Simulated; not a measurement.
**How many bands does the GW gap of SnS2/SnS2 (1T multilayer) need?**

Wanted: a G0W0 gap for SnS2/SnS2 (1T multilayer) that is converged in bands and cutoff, or an estimate of the limit.

Program: an electronic-structure code. Level of theory: G0W0 on PBE, plane waves, PAW; PAW set soft_1. Results are calculated unless marked as measured.

## (1) The structure

The cell holds 6 atoms: 2 Sn and 4 S. Cell: a = 3.669 Å, b = 3.669 Å, c = 40.700 Å, α = 90.0°, β = 90.0°, γ = 120.0°. Regions: layer 1 (SnS2), 3 atoms (1 Sn and 2 S); layer 2 (SnS2), 3 atoms (1 Sn and 2 S). Vacuum lies along c.

The structure was relaxed with PBE-D3(BJ). The runs that relaxed it are not among those shown. The Coulomb interaction is cut off across the vacuum.

## (2) 252 empty bands, screening to 38 eV

Now the one-shot GW correction: screening in the RPA, then the self-energy of the levels asked for. This step takes PAW set soft_1 files.

input.yaml reads:

```yaml
crystal:
  lattice:
    - [3.6694479733, 0.0, 0.0]
    - [-1.8347239866, 3.1778351627, 0.0]
    - [0.0, 0.0, 40.7]
  atoms:
    - { symbol: Sn, position: [0.0, 0.0, 0.4286956786] }
    - { symbol: S, position: [0.3333333333, 0.6666666667, 0.4650319667] }
    - { symbol: S, position: [0.6666666667, 0.3333333333, 0.3923029132] }
    - { symbol: Sn, position: [0.0, 0.0, 0.5713043214] }
    - { symbol: S, position: [0.3333333333, 0.6666666667, 0.6076970868] }
    - { symbol: S, position: [0.6666666667, 0.3333333333, 0.5349680333] }
  periodic: [true, true, false]
kpoints:
  mp_grid: { grid: [6, 6, 1] }
hamiltonian:
  xc: pbe
  pseudopotentials: { kind: paw, paw: { folder: soft_1 } }
scf:
  occupations: { method: fixed }
gw:
  n_empty_bands: 252
  ecut_chi: 38
  qp_bands: [v2, c2]
  qp_kpoints: band_edges
  screening: { model: contour_deformation }
```

The run is started by

```bash
$ dft run input.yaml --threads 3 --pin off --max-ram 92160MiB --backend cuda --events-out ev --progress --plain --runs-dir out --devices 1 --max-vram 13GiB
```

Numbers of over 12 decimals in the logs are rounded to 6 here.

What it wrote:

```text
GPUs: using 1 of 1 available (devices: 1).
Engine: dft, x86_64-unknown-linux-gnu
Pseudopotentials: kind: paw
Pseudopotential: Sn, paw, valence charge 14, recommended cutoff 420 eV (normal), soft_1/Sn.paw
Pseudopotential: S, paw, valence charge 6, recommended cutoff 420 eV (normal), soft_1/S.paw
Functional definition: PBE
  parameter kappa = 0.804
  parameter beta = 0.066725
  exchange = pbe_x(kappa = kappa, mu = beta*pi^2/3)
  correlation = pbe_c(beta = beta)
device memory: the entry about to start is reckoned to put 4.3 GiB on a device that reports 30.5 GiB free (of which the cap on the GPU budget leaves the run 13.0 GiB)
GPU FFT provider: cuFFT
GPU libraries: cuBLAS 13.8.2, cuFFT 12.4.0, cuSOLVER 12.3.4
Crystal: 6 atoms, lattice volume = 474.599 Å³
Basis set: ecut = 420 eV, 9221 PW (Γ)
Bands: 32, of which v1, the nominal top of the filled ones, is band 26 counted from 1 (25 counted from 0)
Symmetry: 12 space group operations
Space group: P-3m1 (ITA 164), of the structure as read, at distance tolerance 7.8e-5 Å
k-points: 7 of 36
Non-local potential: Sn, projectors of the file, l = 0: 2, l = 1: 2, l = 2: 2, l = 3: 1
Non-local potential: S, projectors of the file, l = 0: 2, l = 1: 2, l = 2: 1
PAW form: soft (Blöchl's): semilocal exchange-correlation on the pseudo side does not see the compensation charge
PAW one-centre angular grid: Sn, 590 points (default); XC on 64 Gauss nodes
PAW one-centre angular grid: S, 110 points (default); XC on 64 Gauss nodes
Initial density: superposition of atomic densities (neutral atoms: chi_scale 0, normalization atom)
Initial wavefunctions: pseudopotential atomic-orbital guess
GPU buffer pool allocated for 180000 grid points (all kernels)
GPU transforms: local potential and band sums: pruned to the plane-wave sphere, on 25×25×288
Functional: x = pbe(κ = 0.804, μ = 0.219515), c = pbe(β = 0.066725)
SCF iter   1: F=—  HF=-15660.061582 eV  |F-HF|=—  |Δ(HF+E_count)|=         —  Δρ=2.17e-2  dr2=3.57e0  ethr=3.10e-3  ⟨swp⟩=8.0  Hψ=1206  notcnv=0  defer=28
preconditioner: auto → Resta (q_TF=auto, 1.887 Å⁻¹)  ε∞=1.7  [insulator: Δε(μ)=1.998 eV  Ē_g=15.176 eV  n_scr=24 (ndim 8)  ℏωp=12.3 eV  f_vac=0.692  ε∞_Penn≈1.7  vacuum switching on, ρ_ref=1.7e-2 e/Å³]
SCF iter   2: F=—  HF=-15659.075956 eV  |F-HF|=—  |Δ(HF+E_count)|=   9.86e-1  Δρ=9.09e-3  dr2=3.44e-1  ethr=3.10e-3  ⟨swp⟩=4.6  Hψ=597  notcnv=0  defer=28
SCF iter   3: F=—  HF=-15659.030103 eV  |F-HF|=—  |Δ(HF+E_count)|=   4.59e-2  Δρ=4.39e-3  dr2=6.18e-2  ethr=6.61e-4  ⟨swp⟩=3.7  Hψ=391  notcnv=0  defer=28
SCF iter   4: F=—  HF=-15659.034427 eV  |F-HF|=—  |Δ(HF+E_count)|=   4.32e-3  Δρ=1.14e-3  dr2=1.90e-2  ethr=1.19e-4  ⟨swp⟩=3.7  Hψ=495  notcnv=0  defer=28
SCF iter   5: F=—  HF=-15659.037794 eV  |F-HF|=—  |Δ(HF+E_count)|=   3.37e-3  Δρ=1.04e-3  dr2=4.16e-2  ethr=3.66e-5  ⟨swp⟩=4.4  Hψ=388  notcnv=0  defer=28
SCF iter   6: F=—  HF=-15659.033242 eV  |F-HF|=—  |Δ(HF+E_count)|=   4.55e-3  Δρ=2.94e-4  dr2=2.62e-3  ethr=3.66e-5  ⟨swp⟩=3.1  Hψ=281  notcnv=0  defer=28
SCF iter   7: F=—  HF=-15659.033209 eV  |F-HF|=—  |Δ(HF+E_count)|=   3.28e-5  Δρ=6.85e-5  dr2=4.16e-5  ethr=5.04e-6  ⟨swp⟩=3.0  Hψ=341  notcnv=0  defer=28
SCF iter   8: F=—  HF=-15659.033241 eV  |F-HF|=—  |Δ(HF+E_count)|=   3.15e-5  Δρ=5.47e-5  dr2=2.23e-5  ethr=8.01e-8  ⟨swp⟩=3.4  Hψ=501  notcnv=0  defer=28
SCF iter   9: F=—  HF=-15659.033243 eV  |F-HF|=—  |Δ(HF+E_count)|=   2.12e-6  Δρ=4.69e-5  dr2=9.05e-6  ethr=4.29e-8  ⟨swp⟩=2.9  Hψ=447  notcnv=0  defer=28
SCF iter  10: F=—  HF=-15659.033240 eV  |F-HF|=—  |Δ(HF+E_count)|=   2.80e-6  Δρ=2.51e-5  dr2=3.33e-6  ethr=1.74e-8  ⟨swp⟩=2.9  Hψ=435  notcnv=0  defer=28
SCF iter  11: F=—  HF=-15659.033239 eV  |F-HF|=—  |Δ(HF+E_count)|=   1.33e-6  Δρ=3.66e-6  dr2=1.48e-7  ethr=6.41e-9  ⟨swp⟩=2.3  Hψ=387  notcnv=0  defer=28
SCF iter  12: F=-15659.033239 eV  HF=-15659.033239 eV  |F-HF|=4.92e-8  |Δ(HF+E_count)|=   3.54e-8  Δρ=1.81e-6  dr2=5.09e-8  ethr=1.92e-10  ⟨swp⟩=24.6  Hψ=1670  notcnv=0
SCF 1 converged in 12 iterations: F = -15659.033239 eV  dr2 = 5.09e-8
  greatest PAW one-centre occupation: 0.993 electrons in one spin orbital (limit 2), on the Sn atom at site 3 (counted from 0), in its partial waves of l = 2
device memory: the entry about to start is reckoned to put 5.6 GiB (of the 5.6 GiB reckoned in all, the device holds 0.1 GiB already) on a device that reports 29.5 GiB free (of which the cap on the GPU budget leaves the run 13.0 GiB)
NSCF: frozen V_eff on 7 k-points
the band table was solved once the SCF had ended and its energy, with any forces and stress, was formed, with the checks that follow a solve (1481 applications of the Hamiltonian). They found nothing against the state; the energy, forces and stress were not computed again (output.eigenvalues in the input reference)
device memory: the entry about to start is reckoned to put 5.0 GiB on a device that reports 29.2 GiB free (of which the cap on the GPU budget leaves the run 13.0 GiB)
NSCF: frozen V_eff on 7 k-points
G₀W₀ screening: q 1/7
[... further progress lines ...]
SCF converged after 12 iterations
Free energy (F): -15659.033239 eV
Harris-Foulkes:  -15659.033239 eV  (|F-HF|=4.92e-8)
Internal energy: -15659.033239 eV  (E = F + TS)
E sigma→0 (E₀):  -15659.033239 eV
Fermi energy:    -6.739319 eV
--- Per-component energies (eV) ---
  E_band       = -918.558925
  E_kinetic    = 757.797532
  E_local      = -141501.777468  (includes V_loc(G=0)·N_el)
  E_nonlocal   = 428.750141
  E_hartree    = 70288.809798
  E_xc         = -604.571003
  E_vxc        = -488.045416  (∫ρ·V_xc dr)
  E_paw        = -11178.214352  (= ΣΔE_a)
  E_vpaw       = -692.956141  (= ΣTr[D̂ρ^β])
  E_aug_tail   = 0.000589  (compensation charges beyond the density's cutoff)
  E_ewald      = 66150.171524
  E_smearing   = -0.000000  (= −TS)
  E_closure    = -0.000000  (closes the sum)
  Σ components = -15659.033239   (vs F -15659.033239, Δ=0.00e0)
--- Band table (eV; the first three rows and the last of 7) ---
  k-point 0: bands = [... 22 lower, -6.9275, -6.9275, -6.8512, -6.8512, -4.5598, -3.9084, -2.9590, -2.9227, ... 2 higher]
  k-point 1: bands = [... 22 lower, -7.6882, -6.9200, -6.8652, -6.7393, -3.9404, -3.7449, -2.1456, -1.9345, ... 2 higher]
  k-point 2: bands = [... 22 lower, -7.4795, -7.0594, -7.0504, -6.8639, -4.8180, -4.5407, -1.9031, -1.7704, ... 2 higher]
  k-point 6: bands = [... 22 lower, -7.7312, -7.7312, -7.1410, -7.1410, -4.4156, -3.8541, -0.9771, -0.9771, ... 2 higher]
--- G₀W₀: contour deformation, 6 samples at zero and on the imaginary axis and 1 off it, 36 q-points, 252 empty bands' worth ---
  eigenvalues of the whole cell's RPA ε∞ on this k-mesh (on a slab, of 1 + 4πα/V) = 1.2334, 3.2049, 3.2049; static W/v taken at q = 0 is 0.474207
  bands read: the sum over 278 bands ends inside a degenerate multiplet in 1 slot, whose members it reads at an even weight; the widest, k=6: bands 278 to 279 (counted from 1) at 1/2 each
  gw.qp_kpoints: band_edges: 7 of 7 stored k-points solved, in 1 pass; an edge of the gap read off the rows below is read off those points alone
    ik  band        ε_KS         Σx   Σc(E_QP)       V_xc       Z   E_QP_lin       E_QP  E_QP is
     0    25     -6.8512   -18.2898     2.2187   -15.9516  0.7391    -6.9709    -6.9706  root
     0    26     -6.8512   -18.2898     2.2187   -15.9516  0.7391    -6.9709    -6.9706  root
     0    27     -4.5598   -11.5973    -2.7806   -15.2971  0.7804    -3.6257    -3.6407  root
     0    28     -3.9084   -11.8971    -2.9184   -15.8438  0.7695    -2.8549    -2.8801  root
     1    25     -6.8652   -18.1695     2.2728   -15.7627  0.7372    -6.9997    -6.9993  root
     1    26     -6.7393   -18.2539     2.2217   -15.9195  0.7403    -6.8522    -6.8519  root
     1    27     -3.9404   -11.6856    -2.9748   -15.7269  0.7615    -2.8446    -2.8740  root
     1    28     -3.7449   -11.8740    -3.0599   -16.0297  0.7572    -2.6157    -2.6491  root
     2    25     -7.0504   -18.0777     2.3455   -15.5581  0.7337    -7.2253    -7.2246  root
     2    26     -6.8639   -18.2093     2.2724   -15.7942  0.7380    -7.0071    -7.0066  root
     2    27     -4.8180   -10.8860    -2.7745   -14.6102  0.7689    -3.8506    -3.8682  root
     2    28     -4.5407   -10.7292    -2.9307   -14.6351  0.7668    -3.5435    -3.5655  root
     3    25     -7.1596   -18.0579     2.3879   -15.4776  0.7316    -7.3530    -7.3520  root
     3    26     -6.9530   -18.2006     2.3049   -15.7371  0.7365    -7.1122    -7.1116  root
     3    27     -5.2194   -10.7424    -2.6834   -14.3285  0.7709    -4.3023    -4.3167  root
     3    28     -5.0686   -10.8980    -2.6603   -14.4645  0.7703    -4.1472    -4.1624  root
     4    25     -7.2026   -17.7997     2.5662   -14.9912  0.7301    -7.4465    -7.4449  root
     4    26     -6.7832   -18.1591     2.4477   -15.5383  0.7363    -6.9570    -6.9563  root
     4    27     -3.9199   -11.8395    -2.9934   -15.9303  0.7539    -2.7877    -2.8225  root
     4    28     -3.9067   -11.6487    -3.0514   -15.7983  0.7538    -2.7730    -2.8086  root
     5    25     -7.1513   -17.8181     2.4817   -15.1196  0.7309    -7.3693    -7.3681  root
     5    26     -7.0268   -18.0612     2.5395   -15.2991  0.7314    -7.2506    -7.2493  root
     5    27     -4.4236   -11.3333    -2.8222   -15.1726  0.7607    -3.3822    -3.4065  root
     5    28     -4.2592   -11.4151    -2.9239   -15.3849  0.7576    -3.1846    -3.2133  root
     6    25     -7.1410   -17.9407     2.5283   -15.1893  0.7299    -7.3654    -7.3640  root
     6    26     -7.1410   -17.9407     2.5283   -15.1893  0.7299    -7.3654    -7.3640  root
     6    27     -4.4156   -10.8551    -2.8937   -14.7455  0.7616    -3.3960    -3.4189  root
     6    28     -3.8541   -11.4887    -3.1640   -15.7577  0.7468    -2.7078    -2.7491  root
```

The job ended after 39 s (1 × NVIDIA H100 80GB HBM3 (shared by 6 runs) with 3 threads of AMD EPYC 7R13 (Zen 3), shared host; peak memory 1.6 GiB).

In the SCF lines HF is the Harris–Foulkes energy and dr2 the Hartree energy of the density residual, in eV; the loop may stop once dr2 is under the threshold and the program's other checks hold. Hψ counts applications of the Hamiltonian.

Numbers from this step:

* bands summed: 278
* plane waves in the screening matrix: 227
* q-points in the mesh: 36
* G0W0 gap on the mesh: 2.535 eV
* k of the valence top: 0, 0.1667, 0
* k of the conduction bottom: 0, -0.5, 0
* starting gap on the mesh: 1.520 eV
* Z at the valence top: 0.7403
* Z at the conduction bottom: 0.7709
* least direct G0W0 gap on the computed points: 2.795 eV

The gap on the mesh goes from 1.52 eV to 2.54 eV, a correction of +1.02 eV. Between the two edge states, bare exchange in place of the xc potential would open the gap by 5.92 eV, and correlation takes back 4.91 eV.

## (3) 631 empty bands, screening to 70 eV

Bands and screening cutoff are moved together, since each hides the error of the other.

Edit input.yaml of step 2 so:

```diff
@@ -20,5 +20,6 @@
   occupations: { method: fixed }
+  convergence: { dr2_threshold: 1.0e-10 }
 gw:
-  n_empty_bands: 252
-  ecut_chi: 38
+  n_empty_bands: 631
+  ecut_chi: 70.0
   qp_bands: [v2, c2]
```

What it wrote:

```text
GPUs: using 1 of 1 available (devices: 1).
[...]
GPU FFT provider: cuFFT
GPU libraries: cuBLAS 13.8.2, cuFFT 12.4.0, cuSOLVER 12.3.4
Crystal: 6 atoms, lattice volume = 474.599 Å³
Basis set: ecut = 420 eV, 9221 PW (Γ)
Bands: 32, of which v1, the nominal top of the filled ones, is band 26 counted from 1 (25 counted from 0)
[... 1 set-up line as in the run before ...]
[...]
k-points: 7 of 36
[...]
GPU buffer pool allocated for 180000 grid points (all kernels)
[...]
SCF iter   1: F=—  HF=-15660.061582 eV  |F-HF|=—  |Δ(HF+E_count)|=         —  Δρ=2.17e-2  dr2=3.57e0  ethr=3.10e-3  ⟨swp⟩=8.0  Hψ=1206  notcnv=0  defer=28
[...]
SCF iter  14: F=-15659.033239 eV  HF=-15659.033239 eV  |F-HF|=7.46e-11  |Δ(HF+E_count)|=  3.07e-10  Δρ=1.01e-7  dr2=5.22e-11  ethr=1.00e-12  ⟨swp⟩=25.4  Hψ=1839  notcnv=0
SCF 1 converged in 14 iterations: F = -15659.033239 eV  dr2 = 5.22e-11
[...]
NSCF: frozen V_eff on 7 k-points
[...]
G₀W₀ screening: q 1/7
[... further progress lines ...]
SCF converged after 14 iterations
Free energy (F): -15659.033239 eV
[...]
Internal energy: -15659.033239 eV  (E = F + TS)
E sigma→0 (E₀):  -15659.033239 eV
Fermi energy:    -6.739415 eV
[...]
--- Band table (eV; the first three rows and the last of 7) ---
  k-point 0: bands = [... 22 lower, -6.9276, -6.9276, -6.8513, -6.8513, -4.5599, -3.9085, -2.9591, -2.9228, ... 2 higher]
  k-point 1: bands = [... 22 lower, -7.6883, -6.9201, -6.8653, -6.7394, -3.9405, -3.7450, -2.1457, -1.9346, ... 2 higher]
  k-point 2: bands = [... 22 lower, -7.4796, -7.0595, -7.0505, -6.8639, -4.8181, -4.5408, -1.9032, -1.7705, ... 2 higher]
  k-point 6: bands = [... 22 lower, -7.7312, -7.7312, -7.1411, -7.1411, -4.4157, -3.8542, -0.9772, -0.9772, ... 2 higher]
[...]
0    25     -6.8513   -18.2897     1.9349   -15.9516  0.7308    -7.2584    -7.2545  root
     0    26     -6.8513   -18.2897     1.9349   -15.9516  0.7308    -7.2584    -7.2545  root
     0    27     -4.5599   -11.5973    -3.0692   -15.2971  0.7739    -3.9231    -3.9294  root
     0    28     -3.9085   -11.8971    -3.2384   -15.8438  0.7629    -3.1896    -3.2002  root
     1    25     -6.8653   -18.1695     1.9906   -15.7627  0.7290    -7.2858    -7.2816  root
     1    26     -6.7394   -18.2538     1.9310   -15.9195  0.7320    -7.1464    -7.1427  root
     1    27     -3.9405   -11.6856    -3.3109   -15.7269  0.7549    -3.1980    -3.2102  root
     1    28     -3.7450   -11.8740    -3.4016   -16.0297  0.7504    -2.9764    -2.9909  root
[...]
6    25     -7.1411   -17.9407     2.2625   -15.1893  0.7230    -7.6367    -7.6299  root
     6    26     -7.1411   -17.9407     2.2625   -15.1893  0.7230    -7.6367    -7.6299  root
     6    27     -4.4157   -10.8551    -3.2036   -14.7455  0.7557    -3.7193    -3.7289  root
     6    28     -3.8542   -11.4887    -3.4941   -15.7577  0.7402    -3.0618    -3.0793  root
```

It took 62 s on 1 × NVIDIA H100 80GB HBM3 (shared by 6 runs) with 3 threads; peak memory 2.4 GiB; 99 s of CPU time.

Numbers from this step:

| Property | Result |
| --- | --- |
| bands summed | 657 |
| plane waves in the screening matrix | 673 |
| q-points in the mesh | 36 |
| G0W0 gap on the mesh | 2.530 eV |
| k of the valence top | 0, 0.1667, 0 |
| k of the conduction bottom | 0, -0.5, 0 |
| starting gap on the mesh | 1.520 eV |
| Z at the valence top | 0.7320 |
| Z at the conduction bottom | 0.7653 |
| least direct G0W0 gap on the computed points | 2.775 eV |

Against the run with 6×6×1 mesh, 252 empty bands, screening to 38 eV, PAW set soft_1 files, the gap moves by −0.005 eV.

## (4) Side by side

Times are wall times on 1 × NVIDIA H100 80GB HBM3 (shared by 6 runs) with 3 threads of AMD EPYC 7R13 (Zen 3), shared host, good to a factor of about two.

```csv
mesh,files,frequency,bands summed,cutoff (eV),start (eV),G0W0 (eV),time,host memory (GiB)
6×6×1,PAW set soft_1,contour deformation,278,38,1.520,2.535,39 s,1.6
6×6×1,PAW set soft_1,contour deformation,657,70,1.520,2.530,62 s,2.4
```

How the two edges are built up, in eV (the quasiparticle level is the starting level plus Σx plus Σc less Vxc):

```csv
run,edge,start,Σx,Σc,Vxc,Z,QP
278 bands,valence top,-6.74,-18.25,2.22,-15.92,0.74,-6.85
278 bands,conduction bottom,-5.22,-10.74,-2.68,-14.33,0.77,-4.32
657 bands,valence top,-6.74,-18.25,1.93,-15.92,0.73,-7.14
657 bands,conduction bottom,-5.22,-10.74,-2.98,-14.33,0.77,-4.61
```

## (5) What came out

| Quantity | Value |
| --- | --- |
| 278 bands, 38 eV | 2.535 eV |
| 657 bands, 70 eV | 2.530 eV |
| estimated limit in bands and cutoff | 2.53 eV |
| mesh and start | 6×6×1, PBE |

In words: A line in one over the bands through the two rungs gives 2.53 eV, −0.004 eV from the top rung; with two points alone it is an unchecked estimate. The rungs stand 0.01 eV (278 bands) and 0.00 eV (657 bands) from it. From 278 to 657 bands the gap moves by −0.01 eV. Σc changes by −0.29 eV at the valence top and −0.30 eV at the conduction bottom, so the levels themselves move more than the gap between them. The mesh in the plane is coarse for a sheet; gap and any exciton binding can still move on denser ones. The many-body steps are scalar-relativistic: spin-orbit coupling is not in them.

[Paths, hosts, dates, memory and timing lines, banners, echoed tables and standing remarks are left out of the program output.]

[Logs are printed without paths, hosts, clocks, repeated set-up lines and the standing remarks that a program may print on its own settings, such as how far it seeks lower states.]

[Runs of the session that timed out or met a known fault of the program may be left out.]

[Cells called generated may have been cut or substituted from an entry of the Crystallography Open Database or the Materials Project.]

[Hosts, paths, dates, database ids (printed as entryN), source tags and the programs' standing remarks are cut or masked in the printed files.]
